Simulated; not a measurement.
**MgTiS3: complex band structure**

Aim: relax a made-up compound, MgTiS3, and see how good a tunnel barrier it would be. It is built by putting S for O, Mg for Ba in the BaTiO3 structure of space group P4mm, with the volume rescaled by atomic radii. The parent structure comes from the Materials Project.

Method: PBEsol DFT, plane waves, PAW files, in the first sound run; inputs show where later runs differ.

This is a report of a sequence of runs, with most program output left out.

The structure was built from a prototype and need not be the compound's stable phase.

## Step 1: Starting point

It takes space group P4mm (No. 99, tetragonal). The conventional cell has a = 4.023 Å, b = 4.023 Å, c = 4.137 Å, α = 90.00°, β = 90.00°, γ = 90.00°. Nearest to Mg lie 12 S at 2.83 to 2.94 Å. Ti has 6 S at 1.86 to 2.28 Å nearest. Nearest to S lie 2 Ti at 2.02 Å and 4 Mg at 2.83 to 2.94 Å. S has 2 Ti at 1.86 to 2.28 Å and 4 Mg at 2.85 Å nearest. It derives from BaTiO3. S for O, Mg for Ba in the BaTiO3 structure of space group P4mm. Farther neighbours and most contacts between anions are not listed.

As a file:

```cif
data_structure
_symmetry_space_group_name_H-M 'P4mm'
_symmetry_Int_Tables_number 99
_cell_length_a 4.0233
_cell_length_b 4.0233
_cell_length_c 4.1365
_cell_angle_alpha 90.000
_cell_angle_beta 90.000
_cell_angle_gamma 90.000
_cell_volume 66.96
loop_
_atom_site_label
_atom_site_type_symbol
_atom_site_symmetry_multiplicity
_atom_site_Wyckoff_symbol
_atom_site_fract_x
_atom_site_fract_y
_atom_site_fract_z
_atom_site_occupancy
Mg1 Mg 1 b 0.50000 0.50000 0.58254 1
Ti1 Ti 1 a 0.00000 0.00000 0.10004 1
S1 S 2 c 0.00000 0.50000 0.06422 1
S2 S 1 a 0.00000 0.00000 0.54897 1
```

## Step 2: Relaxing the new crystal

The substituted atoms don't fit the parent's cell, so cell and atoms relax together. A small smearing keeps the run stable in case the gap closes on the way.

The input, input.yaml:

```yaml
crystal:
  lattice:
    - [4.0233432713, 0.0, 0.0]
    - [0.0, 4.0233432713, 0.0]
    - [0.0, 0.0, 4.1365469518]
  atoms:
    - { symbol: Mg, position: [0.5, 0.5, 0.58254146] }
    - { symbol: Ti, position: [0.0, 0.0, 0.1000427] }
    - { symbol: S, position: [0.0, 0.5, 0.06422054] }
    - { symbol: S, position: [0.5, 0.0, 0.06422054] }
    - { symbol: S, position: [0.0, 0.0, 0.54897175] }
kpoints:
  mp_grid: { grid: [6, 6, 6] }
scf:
  occupations: { method: gaussian, width: 0.03 }
hamiltonian:
  xc: pbesol
output:
  forces: true
  stress: true
relax:
  f_tol: 0.02
  max_steps: 60
  cell: {}
```

The run is started by

```console
$ dft run input.yaml --threads 2 --pin off --max-ram 4096MiB --backend cpu --events-out ev --progress --plain --runs-dir out
```

Elapsed: 2 min, on 2 threads of Arm Neoverse V1, shared host; peak memory 0.41 GiB.

Relaxation path (22 of 25):

```csv
step,energy less that of the first step (eV),largest force component (eV/Å),pressure (GPa),volume (Å³)
1,0.0000,9.8857,77.47,66.96
2,-4.1072,1.9496,38.15,76.81
3,-5.8254,0.4324,15.38,87.18
4,-6.3983,0.5946,3.44,96.12
6,-6.9928,0.9513,-0.26,101.93
7,-7.2736,1.0296,0.64,103.02
8,-7.4201,0.5476,-0.60,108.39
9,-7.4349,0.1293,-0.26,107.96
10,-7.4358,0.0800,0.23,107.76
11,-7.4360,0.0103,-0.10,108.22
12,-7.4361,0.0021,0.01,108.05
14,-7.6257,0.0389,0.88,111.24
15,-7.6413,0.0382,0.15,114.15
16,-7.6509,0.0881,-0.05,116.38
17,-7.6550,0.1372,0.01,118.01
18,-7.6482,0.5119,-0.45,117.96
19,-7.6557,0.0175,-0.06,117.89
20,-7.6557,0.0257,0.06,117.71
22*,-7.6584,0.0028,0.04,117.78
23,-7.6586,0.0035,0.03,118.00
24,-7.6588,0.0040,0.00,118.52
25*,-7.6588,0.0039,0.00,118.52
```

Relaxation steps marked * repeat the geometry before them on a plane-wave basis chosen anew for their cell, so energy and pressure can jump there. Other such steps can lie between the rows shown. Relaxation steps 18, 20 were tried and not accepted.

Forces are held to the 8 operations that the run works with; a distortion that breaks them can't arise in this run.

```csv
cell as run,before,after,change
a (Å),4.023,4.685,+16.5 %
b (Å),4.023,4.685,+16.5 %
c (Å),4.137,5.399,+30.5 %
volume (Å³/atom),13.39,23.70,+77.0 %
```

The atoms that moved most (Å, as changes of fractional coordinates times the final cell):

```
atom     dx     dy      dz  length
 Mg1  0.000  0.000   1.300   1.300
  S3  0.000  0.000  -0.504   0.504
  S4  0.000  0.000  -0.504   0.504
  S5  0.000  0.000  -0.306   0.306
 Ti2  0.000  0.000   0.014   0.014
```

Numbers from this step:

```yaml
free_energy: -7045.8360 eV
fermi_energy: 4.846 eV
pressure: 0.002793 GPa
```

The largest force component on a free atom ends at 0.0039 eV/Å.

## Step 3: The bulk crystal and its band edges

The energy window and the wavevectors of the next steps follow from the band edges, so these are searched first, off the mesh as well.

The input, input.yaml:

```yaml
crystal:
  lattice:
    - [4.6852756375, 0.0, 0.0]
    - [0.0, 4.6852756375, 0.0]
    - [0.0, 0.0, 5.3990990186]
  atoms:
    - { symbol: Mg, position: [0.5, 0.5, 0.8233334296] }
    - { symbol: Ti, position: [0.0, 0.0, 0.1025731428] }
    - { symbol: S, position: [0.0, 0.5, -0.0291153805] }
    - { symbol: S, position: [0.5, 0.0, -0.0291153805] }
    - { symbol: S, position: [0.0, 0.0, 0.4923211786] }
kpoints:
  mp_grid: { grid: [6, 6, 6] }
  band_path: { path: [VBM, CBM], npoints: 30 }
scf:
  occupations: { method: fixed }
hamiltonian:
  xc: pbesol
output:
  eigenvalues: true
  write_potential: true
  write_density: true
  volumetric_format: npy
  elf: true
```

Wall time 19 s (2 threads); peak memory 0.38 GiB; 38 s of CPU time.

This step gave:

```yaml
free_energy: -7045.8361 eV
fermi_energy: 4.539 eV
gap_on_the_k_mesh: 0.6131 eV
gap_on_path: 0.6131 eV, by band count; negative where bands overlap
direct_gap_on_path: 1.153 eV
edge_places_on_path: 0, 1.113 1/A along the path
```

The electronic bands at the labelled points (eV, zero at the Fermi level (highest filled level under fixed occupations); v1 is the highest filled band, c1 the lowest empty one):

```
  point     v4     v3     v2     v1    c1    c2    c3    c4
    VBM  -2.15  -0.22   0.00   0.00  1.15  1.95  1.95  3.06
halfway  -1.69  -1.08  -0.93  -0.68  1.30  1.88  1.91  3.14
    CBM  -1.26  -1.14  -0.92  -0.92  0.61  1.74  2.68  2.68
```

Valence density in the ac plane at fractional y = 0.000, with atoms of Ti and S within 0.2 Å of it. It is the smooth field of the valence electrons, not physical close to the nuclei.

Ten steps, logarithmic in the rise over the least value, from '_' (0.01 × 1e0 e/Å³) to '@' (9.37 × 1e0 e/Å³), each cell a mean:
```
++==::--==++==--++++--::--==
::....::--++++++++==--::....
........::====++==--::......
..........::----::::........
--::::..................::--
====--::..__________..::--==
++++==::..__________..--++++
--++++--..__________::==++==
==++++--..__________::==++==
++++==::..__________::--++++
++==--::..__________..::==++
++==--::..............::--++
%%##==::..::::::::::..::++##
@@@@**------======--::==##@@
@@@@**--==++++++++==--==##@@
%%##++--==++====++++==--**%%
```
Columns run along a (4.7 Å), rows up along c (5.4 Å). Atoms in or near the plane, at fractional coordinates: Ti at (0.00, 0.10), S at (0.50, 0.97), S at (0.00, 0.49).

Electrostatic potential energy in the ac plane at fractional y = 0.000, with atoms of Ti and S within 0.2 Å of it. With pseudopotentials it is smooth inside the atoms' cores, unlike the true potential.

Values in eV, 16 rows by 14 columns, each cell a mean:
```
-15 -10  -1   3  -5 -27 -28 -23 -31 -19   1   2  -5 -13
  0   2   4   5   0 -17 -30 -31 -27  -9   4   5   3   1
  6   6   7   8   6  -1 -11 -14  -7   2   7   8   7   6
  7   8   9   9   9   7   6   5   6   8   9   9   8   8
  4   6   8   9   9   9   9   9   9   9   9   9   7   5
-13  -6   3   8  10  10  10  10  10  10   9   6   0 -10
-32 -28  -8   6   9  10  10  10  10  10   8   1 -17 -31
-22 -31 -18   4   9  10  10  10  10  10   8  -3 -27 -28
-25 -31 -15   4   9  10  10  10  10  10   8  -2 -25 -30
-30 -21  -4   7   9  10  10  10  10  10   9   4 -11 -27
 -9  -3   3   7   9  10  10  10  10  10   9   6   1  -6
-14  -8   0   6   8   9  10  10  10   9   7   4  -3 -11
-30 -24 -11   2   7   8   7   7   8   8   5  -2 -17 -28
-34 -32 -20  -2   4   2  -3  -6  -1   4   3  -9 -27 -34
-34 -32 -21  -2   0 -11 -26 -29 -21  -5   1  -9 -27 -34
-31 -27 -14   0  -4 -25 -31 -26 -32 -16   0  -4 -20 -30
```
Columns run along a (4.7 Å; values clipped at the 3rd and 97th percentile), rows up along c (5.4 Å). Atoms in or near the plane, at fractional coordinates: Ti at (0.00, 0.10), S at (0.50, 0.97), S at (0.00, 0.49).

ELF in the ac plane at fractional y = 0.000, with atoms of Ti and S within 0.2 Å of it. It is the smooth field of the valence electrons, not physical close to the nuclei.

Ten even steps from '0' (0.01) to '9' (0.89), each cell a mean:
```
53159720488214
00148876787200
00026899985100
43103688851024
98510245411368
99851011002799
68984000016998
05996200037982
15996200047983
78985100027998
77762000014777
43321233211234
55203677751145
16516999984264
15538987996363
66349841697257
```
Columns run along a (4.7 Å), rows up along c (5.4 Å). Atoms in or near the plane, at fractional coordinates: Ti at (0.00, 0.10), S at (0.50, 0.97), S at (0.00, 0.49).

The searched edges give 0.613 eV, as on the mesh.

## Step 4: Complex bands, plane (100), k-mesh 6×4×6

This step: PBEsol DFT, plane waves, PAW files; complex bands by layer matching along the plane's normal.

The same crystal is laid in a cell whose first two vectors span the (100) plane (indices of the standard conventional cell, whose axes can be ordered otherwise than in the bulk input). At fixed energy and wavevector in the plane the solver finds all kz, real and complex. A few wavevectors are listed, (0, 0), (-0.5, -0.5) and (0.5, 0) in units of the plane's reciprocal vectors; the slowest state needn't be among them.

The input, input.yaml:

```yaml
crystal:
  lattice:
    - [4.685275638, 0.0, 0.0]
    - [0.0, 5.399099019, 0.0]
    - [0.0, 0.0, 4.685275638]
  atoms:
    - { symbol: Mg, position: [0.5, 0.8233334296, 0.5] }
    - { symbol: Ti, position: [0.0, 0.1025731428, 0.0] }
    - { symbol: S, position: [0.5, 0.9708846195, 0.0] }
    - { symbol: S, position: [0.0, 0.9708846195, 0.5] }
    - { symbol: S, position: [0.0, 0.4923211786, 0.0] }
kpoints:
  mp_grid: { grid: [6, 4, 6] }
scf:
  occupations: { method: fixed }
hamiltonian:
  xc: pbesol
output:
  eigenvalues: true
  transmission:
    leads: [[0, 0]]
    kpoints: [[0.0, 0.0], [-0.5, -0.5], [0.5, 0.0]]
    e_range: [-1.0, 1.61]
    de: 0.07
```

Wall time 47 s (2 threads); peak memory 0.57 GiB; 73 s of CPU time.

A gap read on the k-mesh alone can miss the band edges.

Numbers from this step:

* free energy: -7045.8355 eV
* gap on the k-mesh: 0.6128 eV
* level to which the leads are filled: 0.3064 eV from the Fermi level
* decay constant at the filling level, zone centre: 0.1319 Å⁻¹
* decay constant at the filling level, slowest listed point: 0.1319 Å⁻¹

K parallel (0, 0); values up to 1.5 1/Å, a degenerate pair printed once or twice; energies at which all values exceed this have no row. Table of Im kz of the slowest decaying states by energy, zero at the highest filled level on the SCF mesh:

| energy (eV) | decay 1 (Å⁻¹) | decay 2 (Å⁻¹) | decay 3 (Å⁻¹) | decay 4 (Å⁻¹) |
| --- | --- | --- | --- | --- |
| -1.00 | 0.202 | 0.253 | 0.526 | 0.592 |
| -0.93 | 0.231 | 0.259 | 0.591 | 0.650 |
| -0.79 | 0.0965 | 0.154 | 0.264 | 0.278 |
| -0.72 | 0.115 | 0.184 | 0.274 | 0.287 |
| -0.58 | 0.141 | 0.225 | 0.290 | 0.304 |
| -0.51 | 0.149 | 0.240 | 0.295 | 0.312 |
| -0.37 | 0.161 | 0.262 | 0.303 | 0.326 |
| -0.30 | 0.165 | 0.271 | 0.306 | 0.333 |
| -0.16 | 0.168 | 0.283 | 0.309 | 0.345 |
| -0.09 | 0.167 | 0.287 | 0.309 | 0.351 |
| -0.02 | 0.165 | 0.290 | 0.309 | 0.356 |
| 0.05 | 0.162 | 0.293 | 0.309 | 0.361 |
| 0.12 | 0.157 | 0.294 | 0.308 | 0.366 |
| 0.26 | 0.143 | 0.294 | 0.303 | 0.374 |
| 0.33 | 0.132 | 0.293 | 0.300 | 0.378 |
| 0.47 | 0.0997 | 0.289 | 0.293 | 0.384 |
| 0.54 | 0.0733 | 0.286 | 0.288 | 0.387 |
| 0.68 | 0.277 | 0.278 | 0.392 | 0.857 |
| 0.75 | 0.270 | 0.273 | 0.394 | 0.856 |
| 0.89 | 0.254 | 0.260 | 0.397 | 0.851 |
| 0.96 | 0.244 | 0.253 | 0.398 | 0.849 |
| 1.10 | 0.221 | 0.236 | 0.399 | 0.843 |
| 1.17 | 0.208 | 0.226 | 0.400 | 0.840 |
| 1.31 | 0.174 | 0.202 | 0.399 | 0.834 |
| 1.38 | 0.153 | 0.188 | 0.399 | 0.830 |
| 1.52 | 0.0892 | 0.151 | 0.397 | 0.823 |
| 1.59 | 0.127 | 0.396 | 0.819 | 0.923 |

K parallel (-0.5, -0.5); values up to 1.5 1/Å, a degenerate pair printed once or twice; energies at which all values exceed this have no row. Table of Im kz of the slowest decaying states by energy, zero at the highest filled level on the SCF mesh:

```
energy (eV)  decay 1 (Å⁻¹)  decay 2 (Å⁻¹)  decay 3 (Å⁻¹)  decay 4 (Å⁻¹)
      -1.00          0.166          0.517          0.655          0.885
      -0.93          0.202          0.515          0.653          0.888
      -0.79          0.246          0.509          0.648          0.892
      -0.72          0.262          0.505          0.645          0.893
      -0.58          0.288          0.497          0.638          0.835
      -0.51          0.299          0.493          0.634          0.800
      -0.37          0.317          0.483          0.625          0.713
      -0.30          0.325          0.479          0.620          0.656
      -0.16         0.0823          0.338          0.472          0.475
      -0.09          0.120          0.275          0.344          0.473
      -0.02          0.147          0.350          0.482          0.595
       0.05         0.0911          0.178          0.283          0.355
       0.12          0.140          0.199          0.350          0.359
       0.26          0.206          0.241          0.356          0.367
       0.33          0.231          0.264          0.342          0.370
       0.47          0.277          0.307          0.376          0.528
       0.54          0.298          0.307          0.378          0.514
       0.68          0.303          0.343          0.382          0.478
       0.75          0.299          0.373          0.384          0.450
       0.89          0.286          0.386          0.411          0.622
       0.96          0.275          0.387          0.410          0.603
       1.10          0.140          0.331          0.388          0.404
       1.17          0.357          0.389          0.400          0.533
       1.31          0.389          0.389          0.439          0.712
       1.38          0.382          0.388          0.434          0.704
       1.52          0.364          0.388          0.424          0.687
       1.59          0.352          0.387          0.419          0.678
```

K parallel (-0.5, -0.5). Table of Re kz of states that move upwards by energy, zero at the highest filled level on the SCF mesh:

```
energy (eV)  channel 1 (Å⁻¹)  channel 2 (Å⁻¹)
      -1.00            0.166            0.368
      -0.93            0.206            0.383
      -0.86            0.237            0.399
      -0.79            0.264            0.415
      -0.72            0.290            0.432
      -0.65            0.314            0.450
      -0.58            0.338            0.469
      -0.51            0.362            0.490
      -0.44            0.387            0.514
      -0.37            0.413            0.542
      -0.30            0.441            0.577
      -0.23            0.471            0.639
      -0.16            0.505                -
      -0.09            0.547                -
      -0.02            0.427            0.613
       0.05                -                -
       0.12                -                -
       0.19                -                -
       0.26                -                -
       0.33                -                -
       0.40                -                -
       0.47                -                -
       0.54                -                -
       0.61                -                -
       0.68                -                -
       0.75                -                -
       0.82                -                -
       0.89                -                -
       0.96                -                -
       1.03                -                -
       1.10                -                -
       1.17           -0.590                -
       1.24           -0.488                -
       1.31           -0.420                -
       1.38           -0.361                -
       1.45           -0.305                -
       1.52           -0.249                -
       1.59           -0.188                -
```

K parallel (0.5, 0); values up to 1.5 1/Å, a degenerate pair printed once or twice; energies at which all values exceed this have no row. Im kz of the slowest decaying states against energy, zero at the highest filled level on the SCF mesh:

```
energy (eV)  decay 1 (Å⁻¹)  decay 2 (Å⁻¹)  decay 3 (Å⁻¹)  decay 4 (Å⁻¹)
      -1.00          0.137          0.210          0.475          0.651
      -0.79          0.225          0.293          0.500          0.678
      -0.65          0.254          0.328          0.509          0.692
      -0.44          0.283          0.366          0.516          0.707
      -0.23          0.301          0.393          0.515          0.716
      -0.09          0.123          0.309          0.406          0.510
      -0.02          0.151          0.312          0.412          0.506
       0.12          0.196          0.315          0.421          0.495
       0.26          0.235          0.316          0.428          0.479
       0.47          0.291          0.313          0.434          0.441
       0.68          0.304          0.366          0.436          0.708
       0.82          0.293          0.361          0.434          0.697
       1.03          0.268          0.344          0.428          0.677
       1.24          0.221          0.309          0.416          0.656
       1.38          0.141          0.265          0.403          0.643
       1.59          0.188          0.298          0.370          0.631
```

At the listed wavevectors the last open channel is at -0.02 eV and the next at +0.68 eV on the grid. At +0.33 eV, the grid energy nearest the filling level (the middle of the gap on the SCF mesh), the slowest state at the listed wavevectors decays with κ = 0.132 Å⁻¹, its amplitude falling by e over 7.6 Å. Through 1 nm of this crystal that state's transmission falls by exp(−2 × 0.132 Å⁻¹ × 10 Å) = 0.072.

(Part 1 of 2 ends here.)

[Logs are printed without paths, hosts, clocks, repeated set-up lines and the standing remarks that a program may print on its own settings, such as how far it seeks lower states.]

[Hosts, paths, dates, database ids (printed as entryN), source tags and the programs' standing remarks are cut or masked in the printed files.]
